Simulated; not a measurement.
# Simulated STM of 1T-PbSTe, 2 layers, AA, part 2 of 3

Wanted: filled- and empty-state images of 1T-PbSTe, 2 layers, AA.

Plane-wave DFT, PBE-D3(BJ), built-in PAW (the session's first sound run).

So far. Step 2 (Relaxing the slab): The lattice constant a goes from 3.646 to 3.739 Å.

## (3) Images and spectra

This step: plane-wave DFT, PBE-D3(BJ), built-in PAW; Tersoff-Hamann images.

In the Tersoff-Hamann model the current follows the density of the states between the Fermi level and the bias, at the tip's place. That density is a faint tail, so the mesh is dense, empty bands are added and converged tightly, and narrow windows give the spectrum.

The cell differs from the one that the last finished run ended in (c 48.615 → 27.707 Å).

The input, input.yaml:

```yaml
crystal:
  lattice:
    - [3.7389861871, 0.0, 0.0]
    - [-1.8694930936, 3.2380570224, 0.0]
    - [0.0, 0.0, 27.7068528792]
  atoms:
    - { symbol: Te, position: [0.6666666667, 0.3333333333, 0.3067833087] }
    - { symbol: Pb, position: [0.0, 0.0, 0.3966414033] }
    - { symbol: S, position: [0.3333333333, 0.6666666667, 0.4590194609] }
    - { symbol: Te, position: [0.6666666667, 0.3333333333, 0.5389432848] }
    - { symbol: Pb, position: [0.0, 0.0, 0.6369852834] }
    - { symbol: S, position: [0.3333333333, 0.6666666667, 0.6932166913] }
kpoints:
  mp_grid: { grid: [18, 18, 1] }
hamiltonian:
  xc: pbe
  dispersion: d3bj
scf:
  occupations: { method: fermi_dirac, width: 0.05 }
  convergence: { dr2_threshold: 1.0e-09 }
  n_extra_bands: 13
efield:
  axis: 3
  dipole_correction: true
  ramp_position: 0.97
  ramp_width: 0.06
output:
  band_densities:
    - { e_range: [-0.8, 0] }
    - { e_range: [-2.0, 0] }
    - { e_range: [-3.0, 0] }
    - { e_range: [0, 0.8] }
    - { e_range: [0, 2.0] }
    - { e_range: [0, 3.0] }
    - { e_range: [-3.0, -2.8] }
    - { e_range: [-2.8, -2.6] }
    - { e_range: [-2.6, -2.4] }
    - { e_range: [-2.4, -2.2] }
    - { e_range: [-2.2, -2.0] }
    - { e_range: [-2.0, -1.8] }
    - { e_range: [-1.8, -1.6] }
    - { e_range: [-1.6, -1.4] }
    - { e_range: [-1.4, -1.2] }
    - { e_range: [-1.2, -1.0] }
    - { e_range: [-1.0, -0.8] }
    - { e_range: [-0.8, -0.6] }
    - { e_range: [-0.6, -0.4] }
    - { e_range: [-0.4, -0.2] }
    - { e_range: [-0.2, 0.0] }
    - { e_range: [0.0, 0.2] }
    - { e_range: [0.2, 0.4] }
    - { e_range: [0.4, 0.6] }
    - { e_range: [0.6, 0.8] }
    - { e_range: [0.8, 1.0] }
    - { e_range: [1.0, 1.2] }
    - { e_range: [1.2, 1.4] }
    - { e_range: [1.4, 1.6] }
    - { e_range: [1.6, 1.8] }
    - { e_range: [1.8, 2.0] }
    - { e_range: [2.0, 2.2] }
    - { e_range: [2.2, 2.4] }
    - { e_range: [2.4, 2.6] }
    - { e_range: [2.6, 2.8] }
    - { e_range: [2.8, 3.0] }
  band_residual_tolerance: 0.0001
  dos: { projected: true, e_range: [-5, 4] }
  write_potential: true
  write_density: true
  volumetric_format: npy
```

Started as:

```
dft run input.yaml --threads 2 --pin off --max-ram 3072MiB --backend cpu --events-out ev --progress --plain --runs-dir out
```

Numbers of over 12 decimals in the logs are rounded to 6 here.

The log of the run:

```text
[...]
Crystal: 6 atoms, lattice volume = 335.448 Å³
Basis set: ecut = 420 eV, 6585 PW (Γ)
Bands: 49, of which v1, the nominal top of the filled ones, is band 36 counted from 1 (35 counted from 0)
Symmetry: 6 space group operations
[...]
k-points: 37 of 324 (time reversal used)
[...]
SCF iter   1: F=—  HF=-39578.569713 eV  |F-HF|=—  |Δ(HF+E_count)|=         —  Δρ=2.40e-3  dr2=1.79e-1  ethr=1.77e-3  p=-0.048 e·Å  D=-2.58e-2 V/Å  ΔV_dip=0.71 eV  dr2_dipole=1.70e-4  V_vac-E_F(+/−)=5.90/5.19 eV  ⟨swp⟩=9.4  Hψ=9420  notcnv=0  defer=86
efield: sawtooth ramp at fractional position 0.9700 (set: `efield.ramp_position`, or a place that a band, a saddle search or an elastic batch's reference lends), width 0.0600; the density the first Hamiltonian is built on has a dipole p = -0.048 e·Å; the dipole correction subtracts the counter field D = -2.58e-2 V/Å, which shifts the + side's vacuum level by +0.71 eV against the − side's; the planar-averaged density in the ramp window peaks in size at 1.6e-5 e/Å³
[...]
SCF iter   2: F=—  HF=-39578.560676 eV  |F-HF|=—  |Δ(HF+E_count)|=   9.04e-3  Δρ=1.01e-3  dr2=6.89e-3  ethr=2.48e-4  p=-0.056 e·Å  D=-3.05e-2 V/Å  ΔV_dip=0.84 eV  dr2_dipole=1.45e-3  V_vac-E_F(+/−)=5.96/5.12 eV  ⟨swp⟩=2.6  Hψ=2456  notcnv=0  defer=148
[...]
SCF iter   9: F=-39578.559791 eV  HF=-39578.559791 eV  |F-HF|=5.38e-10  |Δ(HF+E_count)|=   9.90e-9  Δρ=3.91e-7  dr2=9.12e-10  ethr=1.39e-12  p=-0.055 e·Å  D=-2.95e-2 V/Å  ΔV_dip=0.82 eV  dr2_dipole=1.93e-10  V_vac-E_F(+/−)=5.93/5.11 eV  ⟨swp⟩=16.1  Hψ=9791  notcnv=0
SCF 1 converged in 9 iterations: F = -39578.559791 eV  dr2 = 9.12e-10
[...]
SCF converged after 9 iterations
Free energy (F): -39578.559791 eV
[...]
Internal energy: -39578.527843 eV  (E = F + TS)
E sigma→0 (E₀):  -39578.543817 eV
Entropy (-TS):   -0.031949 eV (-5.325 meV/atom)
Fermi energy:    1.488876 eV
Dipole field:    D = -0.029468 V/Å  (p = -0.054627 e·Å, saw-weighted, corrected)
Work function:   Φ+ = 5.9304 eV   Φ− = 5.1139 eV
Levels:          The Fermi level and band energies are counted from a zero that moves with the ramp; work functions are not
[...]
--- Band table (eV; the first three rows and the last of 37) ---
  k-point 0: bands = [... 32 lower, 0.9857, 2.4150, 2.5887, 2.5887, 2.8662, 2.8662, 4.6038, 5.4127, ... 9 higher]
  k-point 1: bands = [... 32 lower, 1.0457, 2.2058, 2.5212, 2.5501, 2.7270, 2.8096, 4.7619, 5.3604, ... 9 higher]
  k-point 2: bands = [... 32 lower, 0.9260, 1.8609, 2.0159, 2.4355, 2.6217, 2.6610, 5.0083, 5.2968, ... 9 higher]
  k-point 36: bands = [... 32 lower, -1.0782, -0.3520, -0.0514, 0.2130, 1.0071, 1.0350, 3.7602, 3.9190, ... 9 higher]
--- Band densities, each state counted as filled ---
  window                                       electrons  max residual (eV)  cut levels
  e_range: [-0.8, 0]                            3.160494             5.2e-6           0
  e_range: [-2, 0]                              9.098765             5.2e-6           0
  e_range: [-3, 0]                             13.956790             5.2e-6           0
  e_range: [0, 0.8]                             3.111111             4.9e-5           0
  e_range: [0, 2]                               4.049383             4.9e-5           0
  e_range: [0, 3]                               6.833333             4.9e-5           0
  e_range: [-3, -2.8]                           0.882716             4.3e-6           0
  e_range: [-2.8, -2.6]                         1.166667             4.1e-6           0
  e_range: [-2.6, -2.4]                         0.845679             4.1e-6           0
  e_range: [-2.4, -2.2]                         1.037037             4.0e-6           0
  e_range: [-2.2, -2]                           0.925926             3.3e-6           0
  e_range: [-2, -1.8]                           1.037037             4.0e-6           0
  e_range: [-1.8, -1.6]                         0.777778             3.4e-6           0
  e_range: [-1.6, -1.4]                         1.339506             4.3e-6           0
  e_range: [-1.4, -1.2]                         0.864198             4.2e-6           0
  e_range: [-1.2, -1]                           1.277778             4.0e-6           0
  e_range: [-1, -0.8]                           0.641975             4.2e-6           0
  e_range: [-0.8, -0.6]                         0.851852             4.1e-6           0
  e_range: [-0.6, -0.4]                         0.660494             3.2e-6           0
  e_range: [-0.4, -0.2]                         0.944444             4.1e-6           0
  e_range: [-0.2, 0]                            0.703704             5.2e-6           0
  e_range: [0, 0.2]                             0.759259             4.5e-5           0
  e_range: [0.2, 0.4]                           1.092593             4.9e-5           0
  e_range: [0.4, 0.6]                           0.703704             4.2e-5           0
  e_range: [0.6, 0.8]                           0.555556             2.1e-5           0
  e_range: [0.8, 1]                             0.376543             2.7e-5           0
  e_range: [1, 1.2]                             0.308642             1.5e-5           0
  e_range: [1.2, 1.4]                           0.123457             1.2e-5           0
  e_range: [1.4, 1.6]                           0.000000                  -           0
  e_range: [1.6, 1.8]                           0.000000                  -           0
  e_range: [1.8, 2]                             0.129630             3.4e-5           0
  e_range: [2, 2.2]                             0.555556             3.5e-5           0
  e_range: [2.2, 2.4]                           0.530864             3.2e-5           0
  e_range: [2.4, 2.6]                           0.401235             3.4e-5           0
  e_range: [2.6, 2.8]                           0.740741             3.3e-5           0
  e_range: [2.8, 3]                             0.555556             3.3e-5           0
```

It took 84 s on 2 threads of Arm Neoverse N1, shared host; peak memory 0.95 GiB; 2.7 min of CPU time.

Reading the cycles: dr2 is the Hartree energy of the density residual (eV), the measure of convergence; HF is the Harris–Foulkes estimate of the energy, which meets the free energy F at convergence.

This step gave:

```
energy at zero smearing        : -39578.5438 eV
work function, upper face      : 5.930 eV
work function, lower face      : 5.114 eV
dipole along the normal        : -0.05463 e·Å
decay constant at -0.8 V       : 1.399 Å⁻¹
decay constant at -2 V         : 1.442 Å⁻¹
decay constant at -3 V         : 1.486 Å⁻¹
decay constant at +0.8 V       : 1.250 Å⁻¹
decay constant at +2 V         : 1.230 Å⁻¹
decay constant at +3 V         : 1.167 Å⁻¹
step between the vacuum levels : 0.8164 eV
```

Tip height over the top atom over a1 and a2. Constant current at the density 1.343e-04 e/Å^3, sample bias +0.8 V.

Ten even steps from '0' (1.98 Å) to '9' (2.77 Å):
```
0013445677777777765443100
1134556778888887765543110
2345667888888888766543211
3456678889999888766543212
3456788999999988765433223
4567889999999988765433233
5678899999999988765433334
6778899999999887765433345
6788999999999887654433445
7788999999998877654333456
7788999999988776544334456
7788999999887765543334556
7788899988877665433334566
7788888888776654333334566
7778888877765543333334556
6777777776655433222334556
6666666665544333223334455
5556655554443333233334445
4455544444333333333333444
3444433333333333333333333
3333333333344444444333333
2112222334445555544433222
1011123344555665554433211
0001233455666666655433210
0012334566777777665433210
```
Columns: a1 from 0 to 0.96; rows upwards: a2 from 0 to 0.96.

Tip height over the top atom over a1 and a2. Constant current at the density 3.178e-06 e/Å^3, sample bias +0.8 V.

Ten even steps from '0' (3.88 Å) to '9' (4.12 Å):
```
0001234556677766554321000
0012345667777776654321000
1123456678888876654321100
1234567788888877654321111
2345677899999877654321111
3456778999999877654322222
4566789999999876654322223
4567899999999876544322234
5678899999998876543333334
5678899999988765543333345
6778899999887765433333345
6778899998877654433333445
6778888888776544333333445
6677777777665443333333445
5666777666554433333333445
5566666655544333323333445
4555555544433333223333344
4444444443333333333333334
3333333333333333333333333
2222222223333333333333222
1111112223333333333332221
1001112223334444433322211
0000112233444444443322110
0000112344555555544321100
0001123445566665544321100
```
Columns: a1 from 0 to 0.96; rows upwards: a2 from 0 to 0.96.

Tip height over the top atom over a1 and a2. Constant current at the density 4.038e-04 e/Å^3, sample bias -2 V.

Ten even steps from '0' (2.15 Å) to '9' (2.76 Å):
```
0012345566777776655432100
0123456677788777665432100
1234566788888887665432100
2345677888998887765432111
3456778899999887765432112
4566788999999887665422122
4567889999999887654322223
5678899999999887654322234
5678899999998876543222234
6778999999998776543222345
6788999999988765432222345
6788899998887654321112345
6778888888776543211112345
6778888887765432110112345
6677777776654321100112345
5666776665543211000112345
5566666554432110000112344
4555555443321100000112334
4444444332221111111122233
3333332222221111111222222
2222222222222222222222222
1111111222333333333222111
0000112233444444443322110
0000122344555555544322100
0001234455666666554432100
```
Columns: a1 from 0 to 0.96; rows upwards: a2 from 0 to 0.96.

Tip height over the top atom over a1 and a2. Constant current at the density 5.258e-06 e/Å^3, sample bias -2 V.

Ten even steps from '0' (3.89 Å) to '9' (4.12 Å):
```
0001234455666665544321000
0012345566777766554321000
0123456677888776654321000
1234567788888877654321101
2345677889998877654321111
3456778999999877654321112
3456789999999876543221122
4567889999998876543222223
4567899999998765443222234
5678899999988765432222234
5678899999887654332222334
5678889988876544322122344
5677888887765543221122345
5667777776654432211122344
5566777665544322111122344
4556666554433221111122334
4455555444332211111122334
3444444333222111111122233
3333333222221111111122222
2222222222222222222222222
1111111122222222222222111
0000111122233333332221111
0000011223334444333221100
0000112234444544443221100
0000123344555555443321000
```
Columns: a1 from 0 to 0.96; rows upwards: a2 from 0 to 0.96.

Density over a1 and a2. Constant height 4 Å over the top atom, sample bias -2 V.

Ten even steps from '0' (3.91 × 1e-6 e/Å³) to '9' (7.72 × 1e-6 e/Å³):
```
0001122344555554432211000
0011233455666655433211000
0112344566777665443211000
1123455677887765543211000
1234566788888766543211001
2234567899998765432211111
2345678999998765432211112
3456789999998765432111112
3456789999987654322111122
4567889999887654321111123
4567889998876543221111223
4567788887765432211111223
4566777776654332111111233
4556666665543321111111233
4455565554432211100111223
3444554443322111000111223
3334443332221110000111222
2233332222111110001111122
2222222211111111111111112
1111111111111111111111111
1111111111111111111111111
0000001111122222221111100
0000001112222332222111000
0000011222333333322211000
0000112233444444332211000
```
Columns: a1 from 0 to 0.96; rows upwards: a2 from 0 to 0.96.

Table of local density of states 4 A over the top atom by energy, zero at the Fermi level; values in e/(Å³ eV):

```csv
energy (eV),mean over the cell,over S (atom 6),over Pb (atom 5)
-2.90,1.1e-6,1.8e-6,8.5e-7
-2.70,2.1e-6,4.0e-6,1.2e-6
-2.50,1.8e-6,2.5e-6,1.4e-6
-2.30,2.5e-6,3.8e-6,1.8e-6
-2.10,2.7e-6,4.0e-6,1.9e-6
-1.90,3.4e-6,4.9e-6,2.6e-6
-1.70,1.5e-6,2.4e-6,9.1e-7
-1.50,5.1e-6,6.7e-6,4.3e-6
-1.30,4.0e-6,5.6e-6,3.2e-6
-1.10,1.6e-6,2.3e-6,1.4e-6
-0.90,8.0e-7,1.4e-6,4.9e-7
-0.70,3.4e-6,5.7e-6,2.3e-6
-0.50,3.5e-6,4.6e-6,3.0e-6
-0.30,1.6e-6,2.9e-6,7.3e-7
-0.10,1.3e-6,2.0e-6,7.4e-7
0.10,1.4e-6,2.4e-6,6.9e-7
0.30,3.2e-6,5.0e-6,2.0e-6
0.50,8.0e-6,1.0e-5,6.7e-6
0.70,3.2e-6,4.1e-6,2.7e-6
0.90,2.1e-6,2.7e-6,1.8e-6
1.10,1.8e-6,2.2e-6,1.6e-6
1.30,9.9e-7,1.1e-6,9.4e-7
1.50,0,0,0
1.70,0,0,0
1.90,1.3e-6,1.9e-6,1.9e-6
2.10,7.3e-6,1.1e-5,8.1e-6
2.30,9.4e-6,1.2e-5,8.7e-6
2.50,8.0e-6,1.2e-5,7.4e-6
2.70,2.3e-5,2.9e-5,2.2e-5
2.90,2.1e-5,2.9e-5,2.0e-5
```

States from -2 to 0 eV. The planar mean of the window's density by height over the top atom:

```csv
height over the top atom (Å),planar mean of the window's density (e/Å³)
1.50,0.00746
1.75,0.00360
2.00,0.00173
2.25,8.3e-4
2.50,4.0e-4
2.75,2.0e-4
3.00,9.5e-5
3.25,4.6e-5
3.50,2.2e-5
3.75,1.1e-5
4.00,5.3e-6
4.25,2.6e-6
4.50,1.2e-6
4.75,6.1e-7
5.00,3.0e-7
5.25,1.5e-7
5.50,7.2e-8
5.75,3.5e-8
6.00,1.7e-8
6.25,8.7e-9
6.50,4.3e-9
6.75,2.2e-9
```

Projected DOS per atom over height of the atomic layer and energy from the Fermi level. Layers: Te Pb S Te Pb S from below.

Ten even steps from '0' (0.00 states/eV) to '9' (1.68 states/eV), each cell a mean:
```
051172
161131
141142
151031
241021
000000
200000
301500
612812
713912
612712
712513
813527
626428
515329
526328
525427
325323
327545
226511
013200
013200
```
Columns: height of the atomic layer (Å) from 8.5 to 19.2 (not evenly spaced); rows upwards: energy from the Fermi level (eV) from -4.97 to 3.92.

Band density in the ca plane at fractional y = 0.000, with atoms of Pb within 0.2 Å of it.

Ten even steps from '0' (-0.016 Å⁻³) to '9' (0.069 Å⁻³), each cell a mean:
```
11111111111111222233223441243222122333223541
11111111111111222344433343333222223444323443
11111111111112223566543333333332223565433333
11111111111112234688753222233343235677543222
11111111111112235799863222223443335788643222
11111111111112234799853222233443335787643222
11111111111112224577653333333333234676533332
11111111111112223455433344333222223454333344
11111111111111222333333443333222222333223442
11111111111111222222223430143222122332223540
```
Columns run along c (16.0 Å, from fractional 0.06 to 0.64 of the cell), rows up along a (3.7 Å). Atoms in or near the plane, at fractional coordinates: Pb at (0.40, 0.00), Pb at (0.64, 0.00).

Band density in the ca plane at fractional y = 0.000, with atoms of Pb within 0.2 Å of it.

Ten even steps from '0' (0.00 Å⁻³) to '9' (0.13 Å⁻³), each cell a mean:
```
00000000001111111232132100000111112553131000
00000000001233322233232111001233212454221121
00000000012456542222222222112455432233212343
00000000024688753211122344323688642211113676
00000000124799964211113466434799753110014798
00000000124799864211112455323688742111114687
00000000013577643222222333212566532222223555
00000000012344432233332211111344322344212232
00000000001222211232232100001122112454221111
00000000000111111230023100000111112553032000
```
Columns run along c (16.0 Å, from fractional 0.14 to 0.72 of the cell), rows up along a (3.7 Å). Atoms in or near the plane, at fractional coordinates: Pb at (0.40, 0.00), Pb at (0.64, 0.00).

Band density in the ca plane at fractional y = 0.000, with atoms of Pb within 0.2 Å of it.

Ten even steps from '0' (0.00 Å⁻³) to '9' (0.18 Å⁻³), each cell a mean:
```
00000000000000001122112332332100001122123544
00000000000000011233222333332211111233223453
00000000000000013466533233333333223455322333
00000000000000124788753222223565334677532222
00000000000000125899864211124787435788632111
00000000000000124799863221224686434787532111
00000000000000013577643222233454223566432222
00000000000000012344332333333222112344322443
00000000000000001222212333332110001222223543
00000000000000001111111331232100001111123543
```
Columns run along c (16.0 Å, from fractional 0.06 to 0.64 of the cell), rows up along a (3.7 Å). Atoms in or near the plane, at fractional coordinates: Pb at (0.40, 0.00), Pb at (0.64, 0.00).

By hand: a state at energy E under a flat barrier decays with κ = 0.512 √(barrier in eV) Å⁻¹. For the window at +0.8 V the mean barrier is 5.93 − (+0.40) = 5.53 eV, so κ = 1.20 Å⁻¹ for states at the zone centre; the fit gives 1.25 Å⁻¹. It is larger, as for states with momentum along the surface, which decay faster.

Over the biases and setpoints the corrugation runs from 0.19 to 0.80 Å.

[end of part 2 of 3]

[Logs are printed without paths, hosts, clocks, repeated set-up lines and the standing remarks that a program may print on its own settings, such as how far it seeks lower states.]

[Hosts, paths, dates, database ids (printed as entryN), source tags and the programs' standing remarks are cut or masked in the printed files.]
